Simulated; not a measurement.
Entries from a set of simulations; values are calculated unless marked as measured.

### 1T-MgBr2 monolayer in a perpendicular field

The cell holds 3 atoms: 2 Br and 1 Mg. Its edges and angles: a = 3.774 Å, b = 3.774 Å, c = 21.028 Å, α = 90.0°, β = 90.0°, γ = 120.0°. Vacuum lies along c.

```xyz
3
Lattice="3.7735 0.0000 0.0000 -1.8868 3.2680 0.0000 0.0000 0.0000 21.0284" Properties=species:S:1:pos:R:3
Br    1.8868    1.0893    9.0000
Mg    0.0000    0.0000   10.5142
Br    0.0000    2.1786   12.0284
```

```
method                                        : plane-wave DFT, PBEsol-D3(BJ), built-in PAW (set soft_1); PAW set soft_1 (and 5 further levels or steps)
program                                       : unnamed code
settings of one run                           : cutoff 420 eV, 12×12×1 k-mesh, smearing width 0.02585 eV, 1 layers, stack 1T-MgBr2 monolayer, PAW set soft 1
cost                                          : 13 runs, 1.7 min in all on 4 threads of Intel Xeon Platinum 8488C (Sapphire Rapids), shared host (the runs of this entry)
notes                                         : The program’s warnings: xc potential rough in thin density. Semilocal functionals give gaps that are too small, and excitons are not included. The field series itself is without spin-orbit coupling.
gap without field                             : 4.87 eV
ionisation energy, upper face                 : 7.27 eV
electron affinity, upper face                 : 2.41 eV
equivalent conductor thickness, atoms held    : 4.42 Å
equivalent conductor thickness, atoms relaxed : 4.77 Å
```

The induced dipole equals that of a perfect conductor 4.42 Å thick, while the outer atoms lie 3.03 Å apart; an out-of-plane ε follows only once a thickness t is chosen, by 1 − 1/ε = 4.42 Å / t. The gap goes from 4.87 eV to 4.79 eV at 0.35 V/Å. In a field the lowest empty level of a wide-gap layer can be a state in the vacuum, whose place depends on the cell.

[Logs are printed without paths, hosts, clocks, repeated set-up lines and the standing remarks that a program may print on its own settings, such as how far it seeks lower states.]

[Hosts, paths, dates, database ids (printed as entryN), source tags and the programs' standing remarks are cut or masked in the printed files.]

[Maps of the electrostatic potential energy from the program leave out the sawtooth potential of an applied field or a dipole correction, so their vacuum need not be flat; planar profiles and work functions include it.]
